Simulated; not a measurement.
# Tc of ZrZnAu in the AlB2 type from its phonons, part 2 of 2

Aim: the phonon-mediated transition temperature of ZrZnAu in the AlB2 type at ambient pressure, over a range of μ*. The cell shown first is a relaxed one, from steps not shown here.

DFT LDA, scalar-relativistic, plane waves, PAW; PAW set soft_1.

So far, log mean phonon energy ħω_log (meV): step 2 (resistivity: q 3×3×2, k 6×6×8, scattering 8×8×12) 14.0.

The structure was built from a prototype and need not be the compound's stable phase.

## (3) Resistivity: scattering mesh 12×12×16

The next rung changes the scattering mesh, which samples the Fermi surface.

File input.yaml:

```yaml
crystal:
  lattice:
    - [4.4486886304, 0.0, 0.0]
    - [-2.2243443152, 3.8526773675, 0.0]
    - [0.0, 0.0, 2.923945675]
  atoms:
    - { symbol: Zr, position: [0.0, 0.0, 0.0] }
    - { symbol: Zn, position: [0.3333333333, 0.6666666667, 0.5] }
    - { symbol: Au, position: [0.6666666667, 0.3333333333, 0.5] }
kpoints:
  mp_grid: { grid: [6, 6, 8] }
hamiltonian:
  xc: lda
  pseudopotentials: { kind: paw, paw: { folder: soft_1 }, xc_functional: pbe }
scf:
  occupations: { method: methfessel_paxton, width: 0.2 }
output:
  eigenvalues: true
phonons:
  method: dfpt
  qmesh: [3, 3, 2]
  temperatures: { t_max: 1000, t_step: 50 }
  qpath:
    path:
      - [[0.0, 0.0, 0.0], [0.5, 0.0, 0.0], [0.33333333, 0.33333333, 0.0], [0.0, 0.0, 0.0], [0.0, 0.0, 0.5], [0.5, 0.0, 0.5], [0.33333333, 0.33333333, 0.5], [0.0, 0.0, 0.5]]
      - [[0.5, 0.0, 0.5], [0.5, 0.0, 0.0]]
      - [[0.33333333, 0.33333333, 0.5], [0.33333333, 0.33333333, 0.0]]
    npoints: 10
  electrical_resistivity:
    mesh: [12, 12, 16]
    temperatures: [20.0, 50.0, 77.0, 100.0, 150.0, 200.0, 300.0, 400.0, 600.0, 800.0]
  superconductivity: { mesh: [12, 12, 16] }
```

The run is started by

```sh
> dft run input.yaml --threads 4 --pin off --max-ram 12288MiB --backend cpu --events-out ev --progress --plain --runs-dir out
```

Numbers of over 12 decimals in the logs are rounded to 6 here.

The log of the run:

```text
[...]
Crystal: 3 atoms, lattice volume = 50.115 Å³
Basis set: ecut = 420 eV, 987 PW (Γ), exchange–correlation on 60×60×40 points (8 copies of the dense FFT grid, shifted against one another)
Bands: 26, of which v1, the nominal top of the filled ones, is band 22 counted from 1 (21 counted from 0)
Symmetry: 12 space group operations
k-points: 35 of 288 (time reversal used)
[...]
SCF iter   1: F=—  HF=-20208.101065 eV  |F-HF|=—  |Δ(HF+E_count)|=         —  Δρ=3.76e-1  dr2=1.55e2  ethr=3.10e-3  ⟨swp⟩=5.1  Hψ=3684  notcnv=0
[...]
SCF iter  13: F=-20191.732296 eV  HF=-20191.732296 eV  |F-HF|=7.28e-12  |Δ(HF+E_count)|=  1.46e-11  S|Δr|=    0.00e0  Δρ=6.52e-8  dr2=1.88e-12  ethr=1.00e-12  ⟨swp⟩=6.5  Hψ=4346  notcnv=0
SCF 1 converged in 13 iterations: F = -20191.732296 eV  dr2 = 1.88e-12
[...]
NSCF: frozen V_eff on 35 k-points
[...]
SCF iter   1: F=—  HF=-20208.101065 eV  |F-HF|=—  |Δ(HF+E_count)|=         —  Δρ=3.76e-1  dr2=1.55e2  ethr=3.10e-3  ⟨swp⟩=5.1  Hψ=3684  notcnv=0
[...]
SCF iter  13: F=-20191.732296 eV  HF=-20191.732296 eV  |F-HF|=0.00e0  |Δ(HF+E_count)|=  1.82e-11  S|Δr|=    0.00e0  Δρ=6.53e-8  dr2=1.87e-12  ethr=1.00e-12  ⟨swp⟩=3.0  Hψ=2346  notcnv=0
SCF 2 converged in 13 iterations: F = -20191.732296 eV  dr2 = 1.87e-12
[...]
SCF converged after 13 iterations
[...]
Free energy (F): -20191.732296 eV
[...]
Internal energy: -20191.716487 eV  (E = F + TS)
E sigma→0 (E₀):  -20191.728344 eV
Entropy (-TS):   -0.015809 eV (-5.270 meV/atom)
Fermi energy:    16.875986 eV
[...]
--- Band table (eV; the first three rows and the last of 35) ---
  k-point 0: bands = [... 18 lower, 12.7092, 15.3009, 15.3009, 15.7734, 19.2437, 20.6620, 20.6620, 22.5545]
  k-point 1: bands = [... 18 lower, 12.3905, 15.7911, 15.7911, 16.3176, 19.3879, 19.7220, 19.7220, 23.3918]
  k-point 2: bands = [... 18 lower, 11.8367, 16.8586, 16.8586, 17.3296, 18.6106, 18.6106, 19.8981, 21.2248]
  k-point 34: bands = [... 18 lower, 13.2358, 15.3586, 15.8389, 16.2842, 17.6207, 20.4516, 20.6631, 21.4126]
[...]
ASR residual: 4.437e-5 → 0.000e0 eV/Å²; symmetrization residual: 1.819e-7 eV/Å²
  ASR residual per site (eV/Å²): 3.27e-5 4.44e-5 1.37e-5
  Γ frequencies (cm⁻¹): 0.00 0.00 0.00 88.93 138.22 154.60 154.60 208.85 208.85
--- Phonons (arbitrary-q DFPT): 6 irreducible q on the 3×3×2 mesh ---
[...]
interpolated dispersion: 93 rows × 9 modes
[...]
--- Electrical resistivity: potentials and phonons of a 3×3×2 supercell ---
[...]
at the Fermi level of each mesh (of a tensor a third of its trace):
[...]
12×12×16                     0.7382              5.1924    0.4885    0.5052          14.034
          6×6×8                     0.9611              5.2837    0.6039    0.6399          13.773
          3×3×4                     0.4774              3.3867    0.3290    0.3448          14.014
  resistivity on the deck's mesh, µΩ·cm:
[...]
20.00     9.5742e-2              no     1.3539e-1     1.3539e-1     1.6444e-2       1.6903e-1         1.0233e-1
     50.00      2.1737e0              no      2.9743e0      2.9743e0     5.7237e-1        2.5958e0          2.1791e0
     77.00      5.5111e0              no      7.4399e0      7.4399e0      1.6534e0        5.9612e0          5.4765e0
    100.00      8.5844e0              no      1.1519e1      1.1519e1      2.7150e0        8.9632e0          8.5066e0
    150.00      1.5085e1              no      2.0140e1      2.0140e1      4.9749e0        1.5354e1          1.4921e1
    200.00      2.1290e1              no      2.8377e1      2.8377e1      7.1152e0        2.1536e1          2.1050e1
    300.00      3.3308e1              no      4.4341e1      4.4341e1      1.1243e1        3.3601e1          3.2923e1
    400.00      4.5184e1              no      6.0118e1      6.0118e1      1.5316e1        4.5560e1          4.4651e1
    600.00      6.9036e1              no      9.1821e1      9.1821e1      2.3466e1        6.9611e1          6.8194e1
    800.00      9.3288e1              no      1.2408e2      1.2408e2      3.1708e1        9.4103e1          9.2124e1
[...]
vibrations of 18 cells: unjudged by the run; compare a larger repeat
[...]
--- Superconductivity: potentials and phonons of a 3×3×2 supercell ---
           mesh         λ    ħω_log (meV)  μ* declared at (meV)
       12×12×16    0.4885          14.034               16.253
          6×6×8    0.6039          13.773               15.976
          3×3×4    0.3290          14.014               15.799
  λ by the species' shares of the modes' patterns: Zr 0.2061, Zn 0.1259, Au 0.1565
[...]
0.08      2.416         2.472         2.282         2.282         2.390         2.389          2.389
      0.10      1.802         1.840         1.654         1.653         1.754         1.754          1.754
      0.12      1.284         1.309         1.145         1.145         1.237         1.236          1.236
      0.13      1.061         1.081         0.934         0.934         1.020         1.020          1.020
      0.14      0.863         0.879         0.750         0.751         0.831         0.831          0.831
      0.16      0.539         0.548         0.459         0.460         0.527         0.527          0.527
      0.20      0.152         0.154         0.129         0.130         0.169         0.169          0.169
[...]
vibrations of 18 cells: unjudged by the run; compare a larger repeat
[...]
```

The job ended after 4 min (4 threads of Intel Xeon Platinum 8259CL at 2.50GHz (Skylake/Cascade Lake), shared host; peak memory 1 GiB; 15 min of CPU time).

Numbers from this step:

```yaml
resistivity_at_300_k: 33.31 μΩ cm, mean of the axes
coupling_constant_lambda: 0.4885
density_of_states_at_the_fermi_level: 0.7382 states/eV a spin and cell
log_mean_phonon_energy_omega_log: 14.03 meV
transport_coupling_constant_lambda_tr: 0.4835, 0.4835, 0.5484 (xx, yy, zz)
drude_plasma_energy: 3.569, 3.569, 7.444 eV (xx, yy, zz)
resistivity_times_mean_free_path: 22.35, 22.35, 5.46 × 10⁻¹⁶ Ω m² (xx, yy, zz)
second_moment_phonon_energy_omega: 16.25 meV
```

Transition temperatures:

```csv
μ*,McMillan Tc (K),Allen–Dynes Tc (K),isotropic Fermi-surface Tc (K),isotropic full bandwidth Tc (K),anisotropic Fermi-surface Tc (K),anisotropic full bandwidth Tc (K),anisotropic narrow window Tc (K)
0.08,2.42,2.47,2.28,2.28,2.39,2.39,2.39
0.1,1.8,1.84,1.65,1.65,1.75,1.75,1.75
0.12,1.28,1.31,1.15,1.15,1.24,1.24,1.24
0.13,1.06,1.08,0.934,0.934,1.02,1.02,1.02
0.14,0.863,0.879,0.75,0.751,0.831,0.831,0.831
0.16,0.539,0.548,0.459,0.46,0.527,0.527,0.527
0.2,0.152,0.154,0.129,0.13,0.169,0.169,0.169
```

The run repeats step 2 in energy and in the log mean phonon energy ħω_log.

## (4) Coupling and resistivity: q 3×3×3, k 9×9×9, scattering 12×12×16

The next rung changes the q mesh, which sets the reach of the force constants and couplings; the k mesh of the density and its response; the phonon self-energy between the q points, now taken in.

input.yaml, as its differences from that of step 3:

```diff
@@ -10,3 +10,3 @@
 kpoints:
-  mp_grid: { grid: [6, 6, 8] }
+  mp_grid: { grid: [9, 9, 9] }
 hamiltonian:
@@ -20,3 +20,3 @@
   method: dfpt
-  qmesh: [3, 3, 2]
+  qmesh: [3, 3, 3]
   temperatures: { t_max: 1000, t_step: 50 }
```

The log of the run:

```text
[...]
Crystal: 3 atoms, lattice volume = 50.115 Å³
Basis set: ecut = 420 eV, 987 PW (Γ), exchange–correlation on 60×60×40 points (8 copies of the dense FFT grid, shifted against one another)
Bands: 26, of which v1, the nominal top of the filled ones, is band 22 counted from 1 (21 counted from 0)
Symmetry: 12 space group operations
k-points: 60 of 729 (time reversal used)
[...]
SCF iter   1: F=—  HF=-20208.105668 eV  |F-HF|=—  |Δ(HF+E_count)|=         —  Δρ=3.74e-1  dr2=1.54e2  ethr=3.10e-3  ⟨swp⟩=5.1  Hψ=6344  notcnv=0
[...]
SCF iter  13: F=-20191.772358 eV  HF=-20191.772358 eV  |F-HF|=3.64e-12  |Δ(HF+E_count)|=  2.18e-11  S|Δr|=    0.00e0  Δρ=1.01e-7  dr2=5.58e-12  ethr=1.00e-12  ⟨swp⟩=6.3  Hψ=7943  notcnv=0
SCF 1 converged in 13 iterations: F = -20191.772358 eV  dr2 = 5.58e-12
[...]
SCF iter   1: F=—  HF=-20208.105668 eV  |F-HF|=—  |Δ(HF+E_count)|=         —  Δρ=3.74e-1  dr2=1.54e2  ethr=3.10e-3  ⟨swp⟩=5.1  Hψ=6344  notcnv=0
[...]
SCF iter  13: F=-20191.772358 eV  HF=-20191.772358 eV  |F-HF|=7.28e-12  |Δ(HF+E_count)|=  1.82e-11  S|Δr|=    0.00e0  Δρ=1.02e-7  dr2=5.60e-12  ethr=1.00e-12  ⟨swp⟩=3.1  Hψ=4168  notcnv=0
SCF 2 converged in 13 iterations: F = -20191.772358 eV  dr2 = 5.60e-12
[...]
SCF converged after 13 iterations
[...]
Free energy (F): -20191.772358 eV
[...]
Internal energy: -20191.779275 eV  (E = F + TS)
E sigma→0 (E₀):  -20191.774087 eV
Entropy (-TS):   0.006917 eV (2.306 meV/atom)
Fermi energy:    16.980881 eV
[...]
--- Band table (eV; the first three rows and the last of 60) ---
  k-point 0: bands = [... 18 lower, 12.6844, 15.2957, 15.2957, 15.7503, 19.2495, 20.6426, 20.6426, 22.5461]
  k-point 1: bands = [... 18 lower, 12.4245, 15.6914, 15.6914, 16.1867, 19.3629, 19.8448, 19.8448, 23.4736]
  k-point 2: bands = [... 18 lower, 11.9343, 16.5926, 16.5926, 17.1636, 18.7983, 18.7983, 19.7462, 21.5437]
  k-point 59: bands = [... 18 lower, 13.1982, 14.8074, 16.0035, 16.6355, 17.4356, 20.3920, 20.5531, 21.2754]
[...]
ASR residual: 6.088e-5 → 0.000e0 eV/Å²; symmetrization residual: 3.378e-7 eV/Å²
  ASR residual per site (eV/Å²): 6.09e-5 5.54e-5 3.38e-5
  Γ frequencies (cm⁻¹): 0.00 0.00 0.00 95.72 141.30 172.59 172.59 216.18 216.18
--- Phonons (arbitrary-q DFPT): 6 irreducible q on the 3×3×3 mesh ---
[...]
interpolated dispersion: 93 rows × 9 modes
[...]
--- Electrical resistivity: potentials and phonons of a 3×3×3 supercell ---
[...]
at the Fermi level of each mesh (of a tensor a third of its trace):
[...]
12×12×16                     0.7351              5.1788    0.5660    0.5893          12.732
          6×6×8                     0.8435              5.0131    0.6292    0.6599          12.493
          3×3×4                     0.4940              3.4351    0.3774    0.3978          13.010
  resistivity on the deck's mesh, µΩ·cm:
[...]
20.00     1.2120e-1              no     1.6821e-1     1.6822e-1     2.7176e-2       2.2144e-1         1.2882e-1
     50.00      2.5662e0              no      3.3637e0      3.3637e0     9.7114e-1        3.1184e0          2.5321e0
     77.00      6.3397e0              no      8.2386e0      8.2386e0      2.5419e0        6.9403e0          6.1968e0
    100.00      9.7239e0              no      1.2627e1      1.2627e1      3.9178e0        1.0295e1          9.4969e0
    150.00      1.6832e1              no      2.1869e1      2.1869e1      6.7584e0        1.7409e1          1.6449e1
    200.00      2.3634e1              no      3.0717e1      3.0717e1      9.4690e0        2.4299e1          2.3105e1
    300.00      3.6854e1              no      4.7903e1      4.7903e1      1.4758e1        3.7775e1          3.6038e1
    400.00      4.9926e1              no      6.4885e1      6.4886e1      2.0006e1        5.1128e1          4.8819e1
    600.00      7.6112e1              no      9.8915e1      9.8915e1      3.0506e1        7.7895e1          7.4409e1
    800.00      1.0259e2              no      1.3336e2      1.3337e2      4.1052e1        1.0499e2          1.0029e2
[...]
vibrations of 27 cells: unjudged by the run; compare a larger repeat
[...]
at the force constants' own smearing the fine mesh and the k-points of their solves give squared frequencies that differ by 12.1 % of the larger at the most, at (0, 0.3333, 0.3333)
--- Superconductivity: potentials and phonons of a 3×3×3 supercell ---
           mesh         λ    ħω_log (meV)  μ* declared at (meV)
       12×12×16    0.5660          12.732               14.830
          6×6×8    0.6292          12.493               14.691
          3×3×4    0.3774          13.010               15.036
  λ by the species' shares of the modes' patterns: Zr 0.2258, Zn 0.1424, Au 0.1978
[...]
0.08      3.513         3.616         3.374         3.373         3.567         3.563          3.565
      0.10      2.811         2.885         2.627         2.627         2.822         2.819          2.820
      0.12      2.183         2.236         1.986         1.986         2.178         2.176          2.177
      0.13      1.898         1.943         1.705         1.705         1.894         1.893          1.893
      0.14      1.635         1.671         1.449         1.450         1.635         1.634          1.634
      0.16      1.171         1.195         1.014         1.016         1.188         1.189          1.188
      0.20      0.500         0.509         0.421         0.423         0.560         0.562          0.561
[...]
vibrations of 27 cells: unjudged by the run; compare a larger repeat
[...]
```

Run time: 20 min. Hardware: 4 threads; peak memory 7.3 GiB.

Numbers from this step:

| Item | Value |
| --- | --- |
| zero point energy | 0.07788 eV/cell |
| highest frequency, solved or plainly interpolated | 234.8 cm⁻¹ |
| Debye temperature (second moment) | 278 K |
| resistivity at 300 K | 36.85 μΩ cm, mean of the axes |
| coupling constant λ | 0.566 |
| density of states at the Fermi level | 0.7351 states/eV a spin and cell |
| log mean phonon energy ħω_log | 12.73 meV |
| transport coupling constant λ_tr | 0.5219, 0.5219, 0.724 (xx, yy, zz) |
| Drude plasma energy | 3.547, 3.547, 7.436 eV (xx, yy, zz) |
| resistivity times mean free path | 22.59, 22.59, 5.47 × 10⁻¹⁶ Ω m² (xx, yy, zz) |
| second-moment phonon energy ħω₂ | 14.83 meV |

Transition temperatures:

```csv
μ*,McMillan Tc (K),Allen–Dynes Tc (K),isotropic Fermi-surface Tc (K),isotropic full bandwidth Tc (K),anisotropic Fermi-surface Tc (K),anisotropic full bandwidth Tc (K),anisotropic narrow window Tc (K)
0.08,3.51,3.62,3.37,3.37,3.57,3.56,3.56
0.1,2.81,2.89,2.63,2.63,2.82,2.82,2.82
0.12,2.18,2.24,1.99,1.99,2.18,2.18,2.18
0.13,1.9,1.94,1.7,1.71,1.89,1.89,1.89
0.14,1.63,1.67,1.45,1.45,1.63,1.63,1.63
0.16,1.17,1.19,1.01,1.02,1.19,1.19,1.19
0.2,0.5,0.509,0.421,0.423,0.56,0.562,0.561
```

The Eliashberg function α²F has structure finer than the step of the table below, so its rows give means over 1 meV, whole bins alone (the curve runs from 0.115 to 29.4 meV). Peaks (meV: height): α²F 7.7: 0.285, 11.0: 0.253, 13.0: 0.409, 14.4: 0.349, 15.3: 0.490, 20.6: 0.551, 26.4: 0.215; α²F tr 7.7: 0.341, 11.0: 0.247, 13.3: 0.403, 14.4: 0.442, 15.3: 0.540, 20.6: 0.462, 26.4: 0.243.

Table of Eliashberg function α²F by phonon energy; means over each step:

```csv
phonon energy (meV),α²F,α²F tr
1,4.6e-5,3.5e-5
2,6.9e-4,4.7e-4
3,0.00239,0.00191
4,0.00559,0.00498
5,0.0113,0.0106
6,0.0234,0.0242
7,0.108,0.123
8,0.231,0.262
9,0.207,0.223
10,0.171,0.178
11,0.219,0.211
12,0.109,0.0885
13,0.331,0.325
14,0.246,0.294
15,0.357,0.399
16,0.249,0.269
17,0.142,0.155
18,0.134,0.158
19,0.187,0.220
20,0.336,0.339
21,0.262,0.234
22,0.146,0.103
23,0.0857,0.0538
24,0.0255,0.0185
25,0.0125,0.00801
26,0.0703,0.0727
27,0.121,0.139
28,0.0885,0.0844
```

The Eliashberg function α²F has structure finer than the step of the table below, so its rows give means over 1 meV, whole bins alone (the curve runs from 0.115 to 29.4 meV). Peaks (meV: height): α²F 13.0: 0.409, 14.4: 0.349, 15.3: 0.490, 20.6: 0.551; Zr 13.0: 0.145, 15.3: 0.341, 20.6: 0.483; Zn 8.9: 0.105, 11.0: 0.105, 26.4: 0.168, 28.0: 0.0608; Au 7.7: 0.193, 11.0: 0.122, 13.3: 0.215, 15.3: 0.111.

Eliashberg function α²F against phonon energy; means over each step:

```csv
phonon energy (meV),α²F,Zr,Zn,Au
1,4.6e-5,0,0,1.2e-5
2,6.9e-4,1.5e-4,1.3e-4,3.9e-4
3,0.00239,5.8e-4,4.3e-4,0.00139
4,0.00559,0.00128,9.2e-4,0.00336
5,0.0113,0.00242,0.00170,0.00714
6,0.0234,0.00444,0.00374,0.0152
7,0.108,0.0128,0.0309,0.0646
8,0.231,0.0205,0.0788,0.132
9,0.207,0.0194,0.0968,0.0906
10,0.171,0.0183,0.0765,0.0767
11,0.219,0.0232,0.0895,0.106
12,0.109,0.0103,0.0418,0.0564
13,0.331,0.107,0.0503,0.173
14,0.246,0.129,0.0284,0.0884
15,0.357,0.243,0.0327,0.0813
16,0.249,0.184,0.0288,0.0363
17,0.142,0.108,0.0192,0.0154
18,0.134,0.100,0.0187,0.0151
19,0.187,0.137,0.0256,0.0245
20,0.336,0.271,0.0312,0.0346
21,0.262,0.218,0.0175,0.0263
22,0.146,0.112,0.0162,0.0174
23,0.0857,0.0625,0.0156,0.00763
24,0.0255,0.0178,0.00630,0.00140
25,0.0125,0.00624,0.00553,7.4e-4
26,0.0703,0.0104,0.0548,0.00515
27,0.121,0.0184,0.0900,0.0127
28,0.0885,0.0288,0.0508,0.00899
```

Anisotropic full-bandwidth solution, weighted at the Fermi level. Gaps:

```csv
mu*,T (K),mean gap (meV),5 % (meV),95 % (meV),mean Z
0.1,0.705,0.418,0.318,0.514,1.57
0.1,1.41,0.399,0.303,0.491,1.57
0.1,2.11,0.322,0.243,0.397,1.57
0.1,2.54,0.217,0.164,0.269,1.57
0.13,0.473,0.276,0.201,0.351,1.57
0.13,0.947,0.262,0.19,0.334,1.57
0.13,1.42,0.211,0.152,0.27,1.57
0.13,1.7,0.142,0.103,0.182,1.57
0.16,0.297,0.169,0.116,0.225,1.57
0.16,0.595,0.161,0.11,0.214,1.57
0.16,0.892,0.129,0.0886,0.172,1.57
0.16,1.07,0.0866,0.0598,0.116,1.57
```

The dTc/da2F by phonon energy:

```csv
phonon energy (meV),dTc/da2F (K/meV)
1,-
2,5.38
3,4.78
4,4.25
5,3.80
6,3.43
7,3.12
8,2.86
9,2.64
10,2.45
11,2.27
12,2.12
13,1.99
14,1.87
15,1.76
16,1.67
17,1.58
18,1.50
19,1.42
20,1.36
21,1.29
22,1.24
23,1.19
24,1.13
25,1.09
26,1.05
27,1.00
28,0.969
29,0.934
```

The share of the Fermi-level states by lambda of a state:

```csv
lambda of a state,share of the Fermi-level states
0.342,0.0029
0.361,0
0.380,0
0.399,5.0e-4
0.418,0.0282
0.437,0.0383
0.456,0.0557
0.474,0.0682
0.493,0.0622
0.512,0.057
0.531,0.0905
0.550,0.120
0.569,0.0637
0.588,0.0779
0.607,0.0944
0.625,0.0274
0.644,0.03
0.663,0.0358
0.682,0.0415
0.701,0.0289
0.720,0.0282
0.739,0
0.758,0.0287
0.777,0.0202
```

## (5) Outcome

| Quantity | Value |
| --- | --- |
| meshes | q 3×3×3, k 9×9×9, scattering 12×12×16 |
| coupling constant λ | 0.566 |
| log mean phonon energy ħω_log | 12.7 meV |
| Allen–Dynes Tc at μ* = 0.1 | 2.89 K |
| Allen–Dynes Tc at μ* = 0.13 | 1.94 K |
| anisotropic Eliashberg Tc at μ* = 0.1 | 2.82 K |
| anisotropic Eliashberg Tc at μ* = 0.13 | 1.89 K |

What this shows: In the last run (LDA, q 3×3×3, k 9×9×9, scattering 12×12×16), with λ = 0.57 and ħω_log = 12.7 meV, Tc at μ* = 0.13 is 1.9 K by McMillan's formula, 1.9 K by Allen and Dynes's and 1.9 K by the anisotropic Eliashberg equations. Raising μ* from 0.10 to 0.16 lowers the Allen–Dynes value from 2.9 to 1.2 K. The mean gap at a quarter of Tc gives 2Δ/k_B Tc = 3.39, against 3.53 in weak-coupling theory. The gap spreads from 0.20 to 0.35 meV over nine tenths of the Fermi surface. By the run's own test λ is not converged in the fine mesh: it moves by 11 % between the two finest, and by up to 24 % in the other runs. The run's transport test calls it not converged in the mesh; ρ(300 K) moves by 33 % in the component that moves most. Over the runs, λ takes the values 0.493, 0.488 and 0.566, in the order shown. No spin–orbit coupling, which matters for Au. The structure is a hand-built model. The compound is a prototype filled by a generator; whether it can be made, and whether it orders so, was not tested. μ* is a typed number, phonons are harmonic, and spin fluctuations are left out; at μ* = 0.13 McMillan's formula turns 1 % in λ into about 4.1 % in Tc.

[Logs are printed without paths, hosts, clocks, repeated set-up lines and the standing remarks that a program may print on its own settings, such as how far it seeks lower states.]

[Hosts, paths, dates, database ids (printed as entryN), source tags and the programs' standing remarks are cut or masked in the printed files.]
